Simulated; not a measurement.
# Converging the field response of a CaTiO3 (001), CaO faces film, part 3 of 3

Aim: a convergence study of the equivalent conductor thickness of a CaTiO3 (001), CaO faces film, with the cost of each setting.

Plane-wave DFT, PBE, built-in PAW (the session's first sound run).

So far, equivalent conductor thickness p/(ε₀AE) (Å): step 2 (run, setting first choice, PBE) 9.14; step 16 (single point, box 25.7 Å (run 6), PBE) 9.19; step 17 (single point, box 25.7 Å (run 7), PBE) 9.12; step 18 (single point, box 25.7 Å (run 8), PBE) 9.14; step 19 (LDA) 9.09.

**20. Single point, box 25.7 Å (run 10)**

This step: plane-wave DFT, PBE, norm-conserving.

Contents of input.yaml:

```yaml
crystal:
  lattice:
    - [3.83, 0.0, 0.0]
    - [0.0, 3.83, 0.0]
    - [0.0, 0.0, 25.66]
  atoms:
    - { symbol: Ca, position: [0.0, 0.0, 0.3507404521] }
    - { symbol: O, position: [0.5, 0.5, 0.3507404521] }
    - { symbol: Ti, position: [0.5, 0.5, 0.425370226] }
    - { symbol: O, position: [0.0, 0.5, 0.425370226] }
    - { symbol: O, position: [0.5, 0.0, 0.425370226] }
    - { symbol: Ca, position: [0.0, 0.0, 0.5] }
    - { symbol: O, position: [0.5, 0.5, 0.5] }
    - { symbol: Ti, position: [0.5, 0.5, 0.574629774] }
    - { symbol: O, position: [0.0, 0.5, 0.574629774] }
    - { symbol: O, position: [0.5, 0.0, 0.574629774] }
    - { symbol: Ca, position: [0.0, 0.0, 0.6492595479] }
    - { symbol: O, position: [0.5, 0.5, 0.6492595479] }
kpoints:
  mp_grid: { grid: [8, 8, 1] }
hamiltonian:
  xc: pbe
  pseudopotentials: { kind: nc }
scf:
  occupations: { method: fixed }
  convergence: { dr2_threshold: 1.0e-10 }
efield:
  axis: 3
  dipole_correction: true
  ramp_position: 0.97
  ramp_width: 0.06
  amplitude: 0.1
output:
  write_potential: true
  write_density: true
  volumetric_format: npy
```

On the command line:

```bash
> dft run input.yaml --threads 4 --pin off --max-ram 6144MiB --backend cpu --events-out ev --progress --plain --runs-dir out
```

Numbers of over 12 decimals in the logs are rounded to 6 here.

Output:

```text
[...]
Crystal: 12 atoms, lattice volume = 376.404 Å³
Basis set: ecut = 1240 eV, 37231 PW (Γ)
Bands: 60, of which v1, the nominal top of the filled ones, is band 48 counted from 1 (47 counted from 0)
Symmetry: 8 space group operations
k-points: 15 of 64
[...]
k-point 0: bands = [... 44 lower, 1.0628, 1.0628, 1.2801, 1.2801, 3.3648, 3.7709, 3.7882, 3.9084, ... 8 higher]
  k-point 1: bands = [... 44 lower, 0.7937, 0.9006, 1.0828, 1.1939, 3.4934, 3.8813, 4.1498, 4.2448, ... 8 higher]
  k-point 2: bands = [... 44 lower, 0.6538, 1.0694, 1.0849, 1.1474, 3.8842, 4.2517, 4.4732, 4.8971, ... 8 higher]
  k-point 14: bands = [... 44 lower, 1.4592, 1.4592, 1.6141, 1.6909, 5.8910, 5.8910, 6.0187, 6.0187, ... 8 higher]
[key lines of the parts left out:]
SCF converged after 16 iterations
Free energy (F): -9663.805805 eV
Fermi energy:    1.690892 eV
Dipole field:    D = 0.035576 V/Å  (p = 0.074002 e·Å, saw-weighted, corrected)
```

It took 63 s on 4 threads of Intel Xeon Platinum 8488C (Sapphire Rapids), shared host; peak memory 3.4 GiB; 4.1 min of CPU time.

The dipole corresponds to a conductor 9.129 Å thick, -0.13 % from the first choice, at 5.8 times its CPU time.

**21. Single point, box 25.7 Å (run 11)**

This step: plane-wave DFT, PBE, JTH PAW.

Edit input.yaml of step 20 so:

```diff
@@ -22,3 +22,3 @@
   xc: pbe
-  pseudopotentials: { kind: nc }
+  pseudopotentials: { kind: paw, source: jth }
 scf:
```

Output:

```text
[...]
k-point 0: bands = [... 44 lower, 1.0802, 1.0802, 1.2968, 1.2968, 3.3744, 3.7801, 3.7877, 3.9076, ... 8 higher]
  k-point 1: bands = [... 44 lower, 0.8064, 0.9181, 1.0945, 1.2102, 3.5029, 3.8900, 4.1503, 4.2449, ... 8 higher]
  k-point 2: bands = [... 44 lower, 0.6715, 1.0856, 1.0943, 1.1583, 3.8937, 4.2602, 4.4745, 4.8988, ... 8 higher]
  k-point 14: bands = [... 44 lower, 1.4678, 1.4678, 1.6235, 1.7000, 5.8979, 5.8979, 6.0257, 6.0257, ... 8 higher]
[key lines of the parts left out:]
SCF converged after 16 iterations
Free energy (F): -14437.867749 eV
Fermi energy:    1.699972 eV
Dipole field:    D = 0.035634 V/Å  (p = 0.074123 e·Å, saw-weighted, corrected)
```

The job ended after 60 s (4 threads; peak memory 4.2 GiB).

The dipole corresponds to a conductor 9.144 Å thick, +0.03 % from the first choice, at 5.6 times its CPU time.

**22. Side by side**

Times are for 4 threads of Intel Xeon Platinum 8488C (Sapphire Rapids), shared host. Results by setting:

```
no.                         setting  equivalent conductor thickness p/(ε₀AE) (Å)   time  memory (GiB)
  1                    first choice                                        9.141   12 s           1.0
  2                   cutoff 250 eV                                        9.157  4.9 s          0.64
  3                   cutoff 330 eV                                        9.153  6.8 s          0.80
  4                   cutoff 600 eV                                        9.143   18 s           1.5
  5                        mesh 1x1                                        11.31  1.8 s          0.47
  6                        mesh 2x2                                        9.438  1.9 s          0.69
  7                        mesh 4x4                                        9.142  4.6 s          0.78
  8                      mesh 16x16                                        9.141   35 s           1.4
  9                     vacuum 10 Å                                        9.099  6.9 s          0.79
 10                     vacuum 14 Å                                        9.140  8.6 s          0.90
 11                     vacuum 26 Å                                        9.141   14 s           1.2
 12                 field 0.005 V/Å                                        9.138   10 s           1.0
 13                  field 0.03 V/Å                                        9.138   10 s           1.0
 14                   field 0.3 V/Å                                        9.170   11 s           1.0
 15          SCF threshold 1e-04 eV                                        9.190  9.4 s          0.99
 16          SCF threshold 1e-06 eV                                        9.120  9.6 s           1.0
 17          SCF threshold 1e-08 eV                                        9.140  9.9 s           1.0
 18        LDA, built-in PAW (420 eV)                                        9.091   11 s          1.00
 19  PBE, norm-conserving (1240 eV)                                        9.129   63 s           3.4
 20          PBE, JTH PAW (1380 eV)                                        9.144   60 s           4.2
```

**23. Summary of results**

```json
{
 "equivalent conductor thickness, first choice": "9.141 Å",
 "equivalent conductor thickness, cutoff 600 eV": "9.143 Å",
 "equivalent conductor thickness, mesh 1x1": "11.31 Å",
 "equivalent conductor thickness, mesh 2x2": "9.438 Å",
 "equivalent conductor thickness, vacuum 26 Å": "9.141 Å",
 "equivalent conductor thickness, LDA, built-in PAW (420 eV)": "9.091 Å"
}
```

**Reading.** The first choice gives 9.14 Å. Numerical settings off by more than 1 % against it: mesh 1x1 (+23.7 %) and mesh 2x2 (+3.3 %). The cheapest single change that stays within 0.5 % is mesh 4x4, at 39 % of the CPU time. Functionals and files move it by -0.5 % (LDA, built-in PAW (420 eV)), -0.1 % (PBE, norm-conserving (1240 eV)) and under 0.1 % (PBE, JTH PAW (1380 eV)). The film is symmetric and its atoms are held, so the dipole is the electronic response to the field alone. Times of a few seconds on a shared host rank the settings only roughly. In 2 runs of the series (cutoff 250 eV and vacuum 10 Å) the program warns that electrons reach the sawtooth's ramp, which makes dipole and work function less sure.

[Logs are printed without paths, hosts, clocks, repeated set-up lines and the standing remarks that a program may print on its own settings, such as how far it seeks lower states.]

[Hosts, paths, dates, database ids (printed as entryN), source tags and the programs' standing remarks are cut or masked in the printed files.]

[Maps of the electrostatic potential energy from the program leave out the sawtooth potential of an applied field or a dipole correction, so their vacuum need not be flat; planar profiles and work functions include it.]
